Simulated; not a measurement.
# CCH3 on Mg(0001), hcp start, 2x2 cell: photoemission fingerprints, part 3 of 4

Wanted: core-level shifts and unfolded surface bands for CCH3 on Mg(0001), hcp start, 2x2 cell.

DFT, PBE, plane-wave PAW, default files, scalar-relativistic.

So far, work function, upper face (eV): step 2 (the clean face) 3.76; step 3 (relaxation) 3.84.

**4. Layer-resolved bands, DOS and potential (continued)**

A(k,E), middle over k along the path and E. Zero: Fermi level.

Ten even steps from '0' (0.01 eV⁻¹) to '9' (1.76 eV⁻¹), each cell a mean:
```
344435100000000000233112223443
455364100000000000132222223444
654651110000000001123221222356
545630001100000111022322222445
246411000011111100014322223542
555211100000000000112333333355
784111110000000001112333332357
952211111100000111111332233459
532111011111111111011244444576
132211100000110000111244446731
023121110000000001111237875210
003211111111111111012232211000
001321211110001001111320000000
000232111111111111112210000000
000022111111111111123200000000
000013221221111211232000000000
000001322111211112320000000000
000000132221112223200000000000
000000013322222232000000000000
000000000233333310000000000000
000000000001110000000000000000
000000000000000000000000000000
```
Columns: k along the path (Å⁻¹) from 0 to 3.11; rows upwards: E (eV) from -7.7 to 3.7.

A(k,E), bottom over k along the path and E. Zero: Fermi level.

Values in eV⁻¹, 12 rows by 16 columns, each cell a mean:
```
0.54 0.57 0.72 0.24 0.21 0.34 0.34 0.35 0.29 0.21 0.51 0.32 0.55 0.58 0.78 0.54
0.66 0.95 0.57 0.23 0.26 0.14 0.17 0.15 0.18 0.29 0.41 0.44 0.49 0.46 0.49 0.67
0.60 0.70 0.29 0.14 0.13 0.30 0.32 0.32 0.23 0.10 0.34 0.60 0.39 0.38 0.56 0.56
1.10 0.44 0.26 0.24 0.16 0.08 0.07 0.07 0.11 0.20 0.27 0.46 0.48 0.47 0.49 1.03
0.59 0.30 0.22 0.23 0.25 0.27 0.26 0.26 0.27 0.25 0.23 0.37 0.57 0.64 0.80 0.75
0.17 0.37 0.22 0.23 0.21 0.18 0.15 0.16 0.19 0.24 0.20 0.30 0.74 0.74 0.43 0.11
0.04 0.28 0.31 0.21 0.22 0.27 0.29 0.28 0.25 0.18 0.24 0.38 0.20 0.10 0.05 0.03
0.02 0.07 0.36 0.28 0.21 0.18 0.18 0.18 0.19 0.24 0.35 0.26 0.03 0.03 0.02 0.02
0.01 0.02 0.15 0.39 0.28 0.25 0.24 0.25 0.25 0.35 0.33 0.05 0.02 0.01 0.01 0.01
0.01 0.01 0.02 0.18 0.40 0.37 0.32 0.34 0.39 0.34 0.08 0.01 0.01 0.01 0.01 0.01
0.00 0.01 0.01 0.02 0.15 0.31 0.37 0.35 0.26 0.06 0.02 0.01 0.01 0.01 0.01 0.00
0.00 0.00 0.01 0.01 0.02 0.04 0.07 0.06 0.03 0.01 0.01 0.01 0.00 0.00 0.00 0.00
```
Columns: k along the path (Å⁻¹) from 0 to 3.11; rows upwards: E (eV) from -7.7 to 3.7.

Peaks of A(k,E) at the labelled points: for each region the eleven nearest the zero at most, each over 6 % of that point's highest, less those above the energy where the solved bands run out; weight and spread sum the levels within three half widths or 0.3 eV, so near peaks share levels. Peaks of the spectral function, the first 40 of 108 rows:

```tsv
point	weight on	E (eV)	A (1/eV)	weight near the peak	rms spread of levels (eV)
K	total	-5.9	0.885	0.542	0.007
K	total	-2.02	0.292	0.091	0
K	total	-1.34	0.544	0.156	0.005
K	total	-0.16	4.582	3.938	0.16
K	total	0.48	3.578	3.305	0.327
K	total	1.98	2.721	2.204	0.258
K	total	2.56	2.366	2.253	0.307
K	total	3.2	1.427	1.994	0.375
K	total	3.54	1.498	1.186	0.177
K	top	-5.04	0.122	0.106	0.224
K	top	-4.56	0.148	0.118	0.269
K	top	-3.58	0.081	0.043	0.208
K	top	-2.94	0.057	0.022	0.001
K	top	-2.02	0.092	0.037	0
K	top	-1.38	0.212	0.109	0.005
K	top	-0.44	0.529	0.424	0.165
K	top	0.88	0.302	0.232	0.163
K	top	1.96	0.137	0.084	0.224
K	top	2.82	0.146	0.174	0.253
K	top	3.2	0.201	0.205	0.288
K	middle	-0.4	2.249	1.994	0.162
K	middle	0.52	1.502	1.414	0.338
K	middle	1.98	1.353	1.261	0.271
K	middle	2.54	1.427	1.657	0.327
K	middle	3.2	0.663	0.908	0.375
K	middle	3.54	0.668	0.513	0.177
K	bottom	-0.14	1.659	1.742	0.318
K	bottom	0.46	1.742	1.44	0.294
K	bottom	1.98	1.063	0.715	0.203
K	bottom	2.62	0.689	0.56	0.262
K	bottom	3.22	0.455	0.708	0.393
K	bottom	3.56	0.532	0.408	0.174
Γ	total	-6.56	1.717	0.985	0
Γ	total	-5.78	2.114	1.285	0.042
Γ	total	-4.66	1.409	0.805	0
Γ	total	-3.6	0.958	0.528	0
Γ	total	-2.42	1.286	0.783	0.107
Γ	total	-0.9	1.467	0.992	0.148
Γ	total	1.32	1.548	1.04	0.09
Γ	total	2.76	1.69	0.996	0.081
```

The DOS has structure finer than the step of the table below, so its rows give means over 1 eV, whole bins alone (the curve runs from -15.9 to 4.42 eV). Peaks (eV: height): total -5.9: 14.9, 1.1: 11.3, 3.9: 15.6, 4.3: 16.4; Mg 3s -3.9: 5.49, -3.0: 5.44, -2.5: 5.76, -1.5: 5.50; Mg 3p* -0.2: 5.84, 1.1: 7.60, 3.9: 14.0, 4.3: 14.8; C 2p -9.1: 2.09, -5.9: 9.06, -4.4: 1.50, -1.0: 1.67; H 1s -14.0: 1.73, -9.1: 0.845, -5.9: 4.39.

* holds the states left over by the projection beside any projected weight of its own. Table of DOS by E, zero at the Fermi level; means over each step; values in states/eV/cell:

```tsv
E (eV)	total	Mg 3s	Mg 3p*	C 2p	H 1s	C 2s
-15	0	0	0	0	0	0
-14	2.00	0.0345	4.0e-5	0.132	0.521	1.29
-13	6.0e-4	1.0e-5	0	4.0e-5	1.6e-4	3.9e-4
-12	0	0	0	0	0	0
-11	0	0	0	0	0	0
-10	4.9e-4	4.3e-5	0	1.4e-4	5.7e-5	2.4e-4
-9	2.00	0.175	0.0261	0.578	0.234	0.987
-8	0	0	0	0	0	0
-7	0.146	0.142	5.4e-4	0.00240	2.4e-4	4.9e-4
-6	5.91	1.91	0.0842	2.65	1.26	0.00380
-5	3.67	3.02	0.0638	0.528	0.0519	0.00833
-4	4.95	3.90	0.207	0.712	0.0626	0.0669
-3	5.11	4.23	0.512	0.272	0.0360	0.0626
-2	6.63	4.67	1.33	0.501	0.0619	0.0609
-1	8.07	3.39	3.25	1.25	0.129	0.0576
0	8.46	2.33	4.97	1.01	0.113	0.0451
1	7.88	2.06	5.41	0.311	0.0571	0.0432
2	9.13	1.42	7.43	0.144	0.0752	0.0568
3	10.2	1.25	8.49	0.160	0.188	0.112
```

This run's widths, added to any smearing of the DOS itself: Gaussian 0.1 eV, Lorentzian 0.1 eV plus 0.05 an eV of depth. Intensity against binding energy, zero at the Fermi level; values in % of the maximum within 13 eV:

```tsv
binding energy (eV)	21.2 eV	150 eV	1486.7 eV	5414.7 eV	9251.7 eV
-1.0	0.622	1.17	1.77	1.68	1.66
-0.5	1.22	2.18	3.14	2.96	2.94
0.0	15.0	25.0	30.3	27.9	27.5
0.5	31.4	49.1	55.9	51.5	50.8
1.0	32.1	51.8	78.7	76.3	76.0
1.5	21.3	47.3	98.7	97.1	96.9
2.0	15.1	38.2	95.0	94.6	94.6
2.5	10.8	34.6	97.2	97.4	97.4
3.0	9.55	31.0	92.4	93.1	93.2
3.5	13.6	33.7	77.6	77.0	76.9
4.0	14.8	32.5	81.3	81.8	81.9
4.5	23.5	36.9	68.3	68.3	68.3
5.0	18.2	28.2	60.4	61.0	61.1
5.5	38.0	40.3	52.8	52.7	52.8
6.0	85.4	72.3	37.7	35.3	35.1
6.5	14.3	16.0	20.3	20.0	20.0
7.0	4.81	6.73	6.85	6.22	6.11
7.5	2.89	5.95	4.87	3.82	3.62
8.0	2.86	8.95	6.23	4.13	3.73
8.5	5.87	24.2	15.2	8.82	7.58
9.0	21.0	94.1	57.1	31.5	26.6
9.5	8.86	39.5	24.2	13.5	11.4
10.0	2.54	11.3	7.12	4.13	3.55
10.5	1.23	5.83	3.80	2.27	1.98
11.0	0.760	4.31	2.86	1.72	1.50
11.5	-	4.15	2.74	1.62	1.40
12.0	-	5.04	3.28	1.87	1.60
12.5	-	7.71	4.91	2.71	2.28
13.0	-	15.6	9.80	5.24	4.36
13.5	-	45.4	28.2	14.9	12.3
14.0	-	83.5	51.8	27.2	22.4
14.5	-	32.2	20.0	10.6	8.71
15.0	-	11.9	7.46	3.98	3.30
15.5	-	5.97	3.78	2.04	1.71
```

Maxima picked by a test of local sharpness, so broad peaks and shoulders can be missing; peaks within 0.45 eV of a curve's cut are left out. Valence peaks, by row, the first 40 of 49 rows:

```tsv
photon energy (eV)	binding energy (eV)	height (% of the maximum within 13 eV)	main shell	its share (%)
21.2	9.1	22.25	C 2p	55.9
21.2	5.9	100	C 2p	70.72
21.2	4.4	24.19	C 2p	84.53
21.2	3.75	15.33	C 2p	76
21.2	0.95	33.06	C 2p	85.83
21.2	0.5	31.79	C 2p	86.75
150	13.95	86.18	C 2s	94.86
150	9.1	100	C 2s	85.31
150	5.85	84.04	C 2p	77.94
150	4.4	38.35	C 2p	49.49
150	3.75	36.48	Mg 3s	48.76
150	2.05	38.84	Mg 3s	53.42
150	1.4	49.34	Mg 3s	38.18
150	0.95	53.26	C 2p	49.44
150	0.5	49.54	C 2p	51.67
150	0.25	47.55	C 2p	48.84
1487	13.95	53.44	C 2s	97.82
1487	9.1	60.63	C 2s	89.98
1487	5.5	52.99	Mg 3s	95.61
1487	4.8	67.08	Mg 3s	97.02
1487	3.8	89.16	Mg 3s	94.49
1487	3	93.11	Mg 3s	95.86
1487	2.4	100	Mg 3s	94.86
1487	2.1	99.47	Mg 3s	94.82
1487	1.5	99.88	Mg 3s	92.19
1487	1	79.38	Mg 3s	91.12
1487	0.2	56.05	Mg 3s	84.92
5415	13.95	28.04	C 2s	96.84
5415	9.1	33.46	C 2s	84.69
5415	5.45	53.11	Mg 3s	98.83
5415	4.8	67.72	Mg 3s	98.92
5415	3.85	89.36	Mg 3s	97.68
5415	3	93.83	Mg 3s	98.15
5415	2.4	100	Mg 3s	97.72
5415	2.1	99.07	Mg 3s	97.8
5415	1.5	98.18	Mg 3s	96.79
5415	1	76.96	Mg 3s	96.95
5415	0.2	51.34	Mg 3s	94.88
9252	13.95	23.11	C 2s	96.34
9252	9.1	28.2	C 2s	82.39
```

From the Fermi level. Table of planar mean, electrostatic potential by z:

```tsv
z (Å)	planar mean, electrostatic potential (eV)
0.0	3.80
0.5	3.78
1.0	3.76
1.5	3.75
2.0	3.75
2.5	3.75
3.0	3.75
3.5	3.75
4.0	3.74
4.5	3.70
5.0	3.60
5.5	3.31
6.0	2.46
6.5	0.279
7.0	-5.29
7.5	-11.7
8.0	-5.10
8.5	0.191
9.0	0.579
9.5	-3.53
10.0	-11.4
10.5	-6.88
11.0	-0.313
11.5	0.853
12.0	-2.29
12.5	-10.5
13.0	-8.56
13.5	-0.967
14.0	1.04
14.5	-0.880
15.0	-8.12
15.5	-10.6
16.0	-3.08
16.5	-0.656
17.0	1.99
17.5	2.67
18.0	0.923
18.5	0.469
19.0	3.15
19.5	3.71
20.0	3.81
20.5	3.83
21.0	3.83
21.5	3.84
22.0	3.83
22.5	3.83
23.0	3.84
23.5	3.84
24.0	3.84
24.5	3.84
25.0	3.82
25.5	3.81
```

Shapes are the site's partial DOS without matrix elements, which overweights lines from ligand s bands. The intensity by emission energy less the core level's binding energy, zero at the Fermi level; read off at these points; values in % of the unpolarised maximum:

```tsv
emission energy less the core level's binding energy (eV)	C K	C K, E along x	C K, E along y	C K, E along z	Mg L2,3
-15.50	0.529	0.141	0.141	1.30	0.140
-15.00	1.00	0.156	0.156	2.69	0.203
-14.50	2.29	0.174	0.174	6.52	0.377
-14.00	3.70	0.196	0.196	10.7	0.580
-13.50	2.88	0.221	0.221	8.18	0.477
-13.00	1.43	0.252	0.252	3.78	0.301
-12.50	0.884	0.290	0.290	2.07	0.253
-12.00	0.797	0.337	0.337	1.72	0.265
-11.50	0.899	0.398	0.398	1.90	0.305
-11.00	1.20	0.477	0.477	2.64	0.374
-10.50	1.97	0.583	0.583	4.76	0.511
-10.00	4.78	0.730	0.730	12.9	0.944
-9.50	13.4	0.943	0.943	38.3	2.33
-9.07	19.2	1.21	1.21	55.3	3.36
-9.00	19.0	1.27	1.27	54.4	3.33
-8.50	10.6	1.81	1.81	28.3	2.16
-8.00	5.00	2.83	2.83	9.35	1.64
-7.50	5.03	5.19	5.19	4.70	2.53
-7.00	10.7	13.9	13.9	4.32	7.17
-6.50	40.2	56.9	57.0	6.77	20.3
-6.00	94.9	135	135	14.6	37.2
-5.88	99.7	141	141	17.8	41.2
-5.50	76.6	98.4	98.4	32.9	52.2
-5.00	40.8	28.3	28.3	65.7	63.4
-4.50	37.9	9.72	9.72	94.3	72.8
-4.00	30.7	6.88	6.88	78.5	82.4
-3.50	22.4	7.18	7.18	52.7	86.3
-3.00	16.3	9.53	9.53	29.9	92.5
-2.50	17.7	17.2	17.2	18.5	98.7
-2.00	25.7	32.1	32.1	12.8	98.8
-1.50	39.8	54.7	54.7	9.97	92.0
-1.00	55.0	78.8	78.9	7.13	75.0
-0.78	57.5	83.0	83.0	5.97	65.6
-0.50	54.9	79.1	79.1	4.88	53.8
0.00	30.9	42.9	42.9	2.80	27.6
0.50	6.59	8.59	8.59	1.00	5.04
1.00	1.34	1.66	1.66	0.546	0.873
```

Sums over each group's atoms; left-over states aren't shared out by site. Site centres, by row:

```tsv
group	element	shell	occupied states	centre of occupied part (eV)	centre up to the window's top (eV)
adsorbate	H	1s	2.425	-7.295	-5.239
adsorbate	C	2s	2.557	-10.79	-9.163
adsorbate	C	2p	7.269	-4.318	-3.543
layer 1	Mg	3s	5.06	-3.175	-1.704
layer 2	Mg	3s	5.867	-3.207	-2.157
layer 3	Mg	3s	5.907	-3.214	-2.186
other layers	Mg	3s	5.788	-2.915	-1.793
```

Window up to 4.4 eV. Shell moments, by row:

```tsv
element	shell	occupied states an atom	centre of occupied part (eV)	rms width of occupied part (eV)	centre up to the window's top (eV)	rms width up to the window's top (eV)
H	1s	0.8084	-7.295	3.964	-5.239	5.438
C	2s	1.278	-10.79	3.734	-9.163	5.638
C	2p	3.635	-4.318	2.877	-3.543	3.365
Mg	3s	1.414	-3.127	1.778	-1.962	2.692
Mg	3p*	0.5044	-1.179	1.179	1.962	1.942
```

The spectra weight each projected shell by its atomic cross section (Dirac–Hartree–Slater) and angular factor, for linear light with the analyser at 30° from the polarisation. Broadening, on top of any smearing of the DOS itself: a Gaussian of 0.1 eV and a Lorentzian of 0.1 eV plus 0.05 times the binding energy (full widths), Fermi edge at 300 K. Each atom is damped by exp[−depth/(λ cos θ)], θ = 45° from the normal, λ from the universal curve. Curves are cut 10 eV under the photon energy, above any shell that the free atom's threshold puts out of reach, or at the lower edge of the window: 11.2 eV at 21.2 eV, 15.9 eV at 150 eV, 15.9 eV at 1486.7 eV, 15.9 eV at 5414.7 eV and 15.9 eV at 9251.7 eV. A star in tables and legends marks shells that hold the states left over by the projection (18.8 % of the filled ones), a stand-in for orbitals that the files don't project on. Dipole terms alone, which is rough above 3 keV; no background, satellites or final-state effects.

Share of each shell in the spectrum's area (%), by photon energy:

```tsv
shell	21.2 eV	150 eV	1486.7 eV	5414.7 eV	9251.7 eV
H 1s	16.7	2.8	0.2	0.1	0.0
C 2s	3.5	44.8	22.7	13.2	11.1
C 2p	74.1	28.8	1.1	0.2	0.1
Mg 3s	5.5	20.5	74.7	86.2	88.6
Mg 3p*	0.3	3.1	1.3	0.3	0.2
```

Regions along c: top from 16.0 to 22.5 Å, middle from 10.5 to 15.5 Å, bottom from 3.5 to 10.0 Å. The top region begins above the slab's first layer, so it holds the added atoms alone, and the space between regions isn't listed.

States with weight above 0.08 nearest the zero at K of the zone, within the window kept, -6.6 to 3.7 eV (levels that the program groups as degenerate share a row):

```tsv
E (eV)	weight, total	weight, top	weight, middle	weight, bottom
-0.48	0.62	0.13	0.36	0.05
-0.45	0.47	0.06	0.29	0.05
-0.40	0.65	0.10	0.46	0.05
-0.17	0.82	0.01	0.29	0.38
-0.15	0.76	0.05	0.28	0.34
-0.06	0.62	0.07	0.31	0.21
0.45	0.90	0.00	0.23	0.67
0.50	0.56	0.02	0.26	0.25
0.60	0.48	0.05	0.33	0.06
0.87	0.21	0.10	0.06	0.03
```

States with weight above 0.08 nearest the zero at Γ of the zone, within the window kept, -6.6 to 3.7 eV (levels that the program groups as degenerate share a row):

```tsv
E (eV)	weight, total	weight, top	weight, middle	weight, bottom
-4.66	0.81	0.10	0.36	0.27
-3.59	0.53	0.08	0.23	0.18
-2.43	0.75	0.10	0.24	0.34
-0.90	0.82	0.14	0.30	0.35
-0.21	0.08	0.03	0.03	0.02
1.16	0.20	0.01	0.08	0.09
1.34	0.79	0.20	0.23	0.30
2.76	0.87	0.41	0.11	0.25
3.05	0.08	0.02	0.01	0.03
3.46	0.96	0.38	0.10	0.25
```

States with weight above 0.08 nearest the zero at M of the zone, within the window kept, -6.6 to 3.7 eV (levels that the program groups as degenerate share a row):

```tsv
E (eV)	weight, total	weight, top	weight, middle	weight, bottom
-1.39	0.11	0.05	0.02	0.03
-1.39	0.54	0.12	0.12	0.24
-1.09	0.33	0.01	0.10	0.21
-1.00	0.65	0.04	0.33	0.23
-0.67	0.57	0.11	0.23	0.20
-0.21	0.30	0.01	0.15	0.13
0.31	0.33	0.04	0.18	0.08
0.37	0.64	0.04	0.28	0.29
1.03	0.61	0.04	0.34	0.18
1.16	0.27	0.01	0.14	0.10
```

The largest force component on a free atom is 0.026 eV/Å, so the atoms are at rest for these settings too. At the Fermi level the DOS is 8.60 states/eV a cell.

**5. Z+1 stand-in on atom 4**

System of this step: Mg16H3CN. The cell holds 21 atoms: 3 H, 1 N, 1 C and 16 Mg. Its edges and angles: a = 6.380 Å, b = 6.380 Å, c = 25.815 Å, α = 90.0°, β = 90.0°, γ = 60.0°. It derives from Mg. Regions: ad, 5 atoms (3 H, 1 N and 1 C); L1, 4 atoms (4 Mg); L2, 4 atoms (4 Mg); L3, 4 atoms (4 Mg); rest, 4 atoms (4 Mg). Vacuum lies along c.

An atom with a screened core hole acts much like the next element, so total energies with that element on different sites give core-level shifts.

File input.yaml:

```yaml
crystal:
  lattice:
    - [6.38, 0.0, 0.0]
    - [3.19, 5.5252420761, 0.0]
    - [0.0, 0.0, 25.815]
  atoms:
    - { symbol: H, position: [0.5151859705, 0.2685726407, 0.7159729331] }
    - { symbol: H, position: [0.2162886903, 0.5151795351, 0.7159685169] }
    - { symbol: H, position: [0.2685805992, 0.216278052, 0.7159697942] }
    - { symbol: "N", position: [0.3333547147, 0.3333413033, 0.6993837159] }
    - { symbol: C, position: [0.3333898167, 0.3333343527, 0.6403778622] }
    - { symbol: Mg, position: [-2.85595e-05, 1.11594e-05, 0.5898782182] }
    - { symbol: Mg, position: [0.49825488, 0.0043002132, 0.5953597522] }
    - { symbol: Mg, position: [0.0043021337, 0.4974291427, 0.5953641964] }
    - { symbol: Mg, position: [0.4974254314, 0.4982951651, 0.5953562668] }
    - { symbol: Mg, position: [0.8327496112, 0.334226569, 0.4921873046] }
    - { symbol: Mg, position: [0.3333284825, 0.3333366894, 0.4894569242] }
    - { symbol: Mg, position: [0.8330184873, 0.8327538598, 0.4921879002] }
    - { symbol: Mg, position: [0.3342120751, 0.8330314477, 0.492187024] }
    - { symbol: Mg, position: [0.0, 0.0, 0.391051714] }
    - { symbol: Mg, position: [0.5, 0.0, 0.391051714] }
    - { symbol: Mg, position: [0.0, 0.5, 0.391051714] }
    - { symbol: Mg, position: [0.5, 0.5, 0.391051714] }
    - { symbol: Mg, position: [0.833333333, 0.333333333, 0.290528762] }
    - { symbol: Mg, position: [0.333333333, 0.333333333, 0.290528762] }
    - { symbol: Mg, position: [0.833333333, 0.833333333, 0.290528762] }
    - { symbol: Mg, position: [0.333333333, 0.833333333, 0.290528762] }
kpoints:
  mp_grid: { grid: [6, 6, 1] }
scf:
  occupations: { method: fermi_dirac, width: 0.05 }
  n_extra_bands: 18
hamiltonian:
  xc: pbe
  pseudopotentials: { kind: paw }
output:
  forces: true
  write_potential: true
  volumetric_format: []
efield:
  axis: 3
  dipole_correction: true
```

Run with:

```sh
$ dft run input.yaml --threads 8 --pin off --max-ram 20480MiB --backend cpu --events-out ev --progress --plain --runs-dir out
```

Numbers of over 12 decimals in the logs are rounded to 6 here.

Log:

```text
[...]
Crystal: 21 atoms, lattice volume = 910.006 Å³
Basis set: ecut = 420 eV, 17871 PW (Γ), exchange–correlation on 90×90×360 points (8 copies of the dense FFT grid, shifted against one another)
Bands: 104, of which v1, the nominal top of the filled ones, is band 86 counted from 1 (85 counted from 0)
Symmetry: 1 space group operations
[...]
k-points: 20 of 36 (time reversal used)
[...]
SCF iter   1: F=—  HF=-31459.124632 eV  |F-HF|=—  |Δ(HF+E_count)|=         —  Δρ=3.67e-3  dr2=3.10e0  ethr=1.77e-3  p=0.252 e·Å  D=5.01e-2 V/Å  ΔV_dip=-1.29 eV  dr2_dipole=1.28e0  V_vac-E_F(+/−)=2.67/3.96 eV  ⟨swp⟩=12.7  Hψ=10808  notcnv=0  defer=54
[...]
SCF iter   8: F=-31458.989250 eV  HF=-31458.989250 eV  |F-HF|=7.35e-8  |Δ(HF+E_count)|=   2.05e-7  Δρ=1.24e-6  dr2=6.11e-8  ethr=5.81e-11  p=0.347 e·Å  D=6.90e-2 V/Å  ΔV_dip=-1.78 eV  dr2_dipole=3.46e-8  V_vac-E_F(+/−)=1.95/3.73 eV  ⟨swp⟩=25.1  Hψ=15378  notcnv=0
SCF 1 converged in 8 iterations: F = -31458.989250 eV  dr2 = 6.11e-8
[...]
SCF converged after 8 iterations
Free energy (F): -31458.989250 eV
[...]
Internal energy: -31458.923202 eV  (E = F + TS)
E sigma→0 (E₀):  -31458.956226 eV
Entropy (-TS):   -0.066049 eV (-3.145 meV/atom)
Fermi energy:    0.912160 eV
Dipole field:    D = 0.068931 V/Å  (p = 0.346657 e·Å, saw-weighted, corrected)
Work function:   Φ+ = 1.9510 eV   Φ− = 3.7305 eV
[...]
--- Forces (eV/Å), atoms counted from 1 ---
  atom   1  H     -1.70929996     0.62045431    -0.72024878
  atom   2  H      0.31717298    -1.79040669    -0.72006860
  atom   3  H      1.39183551     1.17001717    -0.72029077
  atom   4  N      0.00076021    -0.00007461     1.51924518
  atom   5  C     -0.00151408     0.00012349     0.06667895
  atom   6  Mg     0.00008561    -0.00001947     0.08538443
  atom   7  Mg     0.00374994    -0.06913490     0.10533842
  atom   8  Mg    -0.06118996     0.03118852     0.10543965
  atom   9  Mg     0.05841576     0.03781327     0.10526675
  atom  10  Mg     0.00022736    -0.02164986     0.01955323
  atom  11  Mg     0.00001475    -0.00000038     0.08361471
  atom  12  Mg     0.01864310     0.01102172     0.01954664
  atom  13  Mg    -0.01885859     0.01063144     0.01953746
  atom  14  Mg    -0.00003348     0.00000814     0.12805925
  atom  15  Mg     0.00007593    -0.02197209     0.01586694
  atom  16  Mg    -0.01907396     0.01094422     0.01587149
  atom  17  Mg     0.01899276     0.01105305     0.01585235
  atom  18  Mg     0.00024579     0.00669161    -0.03833886
  atom  19  Mg    -0.00000090     0.00000083    -0.02956553
  atom  20  Mg    -0.00591834    -0.00312349    -0.03833663
  atom  21  Mg     0.00567079    -0.00356582    -0.03833915
  max |Σ_I F_I| component: 6.71e-5 eV/Å
--- Band table (eV; the first three rows and the last of 20) ---
  k-point 0: bands = [... 82 lower, -0.1693, -0.0953, -0.0953, 0.1151, 0.1152, 0.6269, 1.1184, 1.2100, ... 14 higher]
  k-point 1: bands = [... 82 lower, 0.0361, 0.0764, 0.1545, 0.4617, 0.6333, 1.0518, 1.1925, 1.2746, ... 14 higher]
  k-point 2: bands = [... 82 lower, 0.1542, 0.6081, 0.6154, 0.9133, 1.0798, 1.4096, 1.6718, 1.9019, ... 14 higher]
  k-point 19: bands = [... 82 lower, 0.3211, 0.4932, 0.5983, 1.1463, 1.3263, 1.8148, 2.0962, 2.4477, ... 14 higher]
```

Elapsed: 30 s, on 8 threads of Arm Neoverse V2, shared host; peak memory 4.1 GiB.

This step gave:

```yaml
free_energy: -31458.9893 eV
energy_at_zero_smearing: -31458.9562 eV
smearing_term_ts: 0.06605 eV
fermi_energy: 0.9122 eV
```

[end of part 3 of 4]

[Logs are printed without paths, hosts, clocks, repeated set-up lines and the standing remarks that a program may print on its own settings, such as how far it seeks lower states.]

[Hosts, paths, dates, database ids (printed as entryN), source tags and the programs' standing remarks are cut or masked in the printed files.]

[Maps of the electrostatic potential energy from the program leave out the sawtooth potential of an applied field or a dipole correction, so their vacuum need not be flat; work functions include it.]
